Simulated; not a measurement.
## NiO2 monolayer (1T): heat capacity C_V against temperature, fitted and tested on a withheld row

System: NiO2 monolayer (1T), 1 Ni and 2 O in the cell. Cell as run: a = 2.756, b = 2.756, c = 28.308 Å, angles 90.0, 90.0, 120.0°, 3 atoms. From the study “NiO2 monolayer (1T): from the cell to its phonons”.

Method: DFT LDA, scalar-relativistic, plane waves, PAW. Settings shared by all rows: cutoff 420 eV, 12×12×1 k-mesh, 6×6×1 q-mesh, fixed occupations. This run has no spin polarisation, although Ni can carry a moment. Values taken over the cell's volume include its vacuum. The program's warnings: phonon interpolation lacks quadrupole term and symmetry narrowed by fft grid. Without the field, the optical modes at Γ span 514 to 675 cm⁻¹. In a sheet or slab the interpolated bending branch near Γ is rough, since the rotational sum rule isn't imposed. The starting cell was built on a prototype and not taken from a measurement. These are harmonic frequencies at zero temperature: anharmonic shifts, linewidths and thermal expansion are left out.

Harmonic thermodynamic functions per atom, from the density of states. Interpolated from a 6×6×1 q mesh.

The table, with one value held back:

```
temperature (K)  heat capacity C_V (J/mol-atom/K)
              0                              0.00
            100                              3.75
            200                             10.82
            300                             16.26
            400                             19.34
            500                             21.11
            600                             22.17
            700                             22.86
            800                             23.32
            900                                 ?
           1000                             23.88
```

Choose a law, fit it, and give the withheld heat capacity C_V (temperature = 900 K).

**Law.** At high temperature the harmonic heat capacity approaches 3R as C_V = 3R (1 − Θ²/20T²), a straight line in 1/T², with Θ the second-moment Debye temperature. Only rows above 0.85 × 3R are used. In symbols, C_V = c0 + c1 (10⁴/T²), with heat capacity C_V in J/mol-atom/K.

**Fit.** Least squares on 4 rows: the means are 0.0184528 for 10⁴/T² and 23.0575 for the value; the sums about the means are Sxx = 1.7023e-4 and Sxy = -0.016357. So c1 = Sxy/Sxx = -96.0885 and c0 = 23.0575 − c1 × 0.0184528 = 24.8306.

```
temperature (K)    10⁴/T²  computed     fit  computed − fit
            600  0.027778     22.17  22.161           0.009
            700  0.020408     22.86  22.870          -0.010
            800  0.015625     23.32  23.329          -0.009
           1000      0.01     23.88  23.870           0.010
```

The intercept, 24.83, stands against 3R = 24.94 J/(mol K). From the slope, Θ = √(−20 × 10⁴ c1 / c0) = 880 K. The 1/T⁴ term that the line leaves out flattens the slope, so this Θ is somewhat low.

**Prediction.** At temperature = 900 K, 10⁴/T² = 0.012346, so the law predicts 23.644 J/mol-atom/K. The computed value is 23.64 J/mol-atom/K, within one unit of its last digit of the prediction. The row lies between fitted rows, so this is an interpolation. The miss is of the size of the rounding of the printed values.

Run time: 3 min on 8 threads of Arm Neoverse V2, shared host (DFPT phonons, LDA, NiO2, 3 atoms, k-mesh 12×12×1, cutoff 420 eV, q-mesh 6×6×1).

[Logs are printed without paths, hosts, clocks, repeated set-up lines and the standing remarks that a program may print on its own settings, such as how far it seeks lower states.]

[Hosts, paths, dates, database ids (printed as entryN), source tags and the programs' standing remarks are cut or masked in the printed files.]
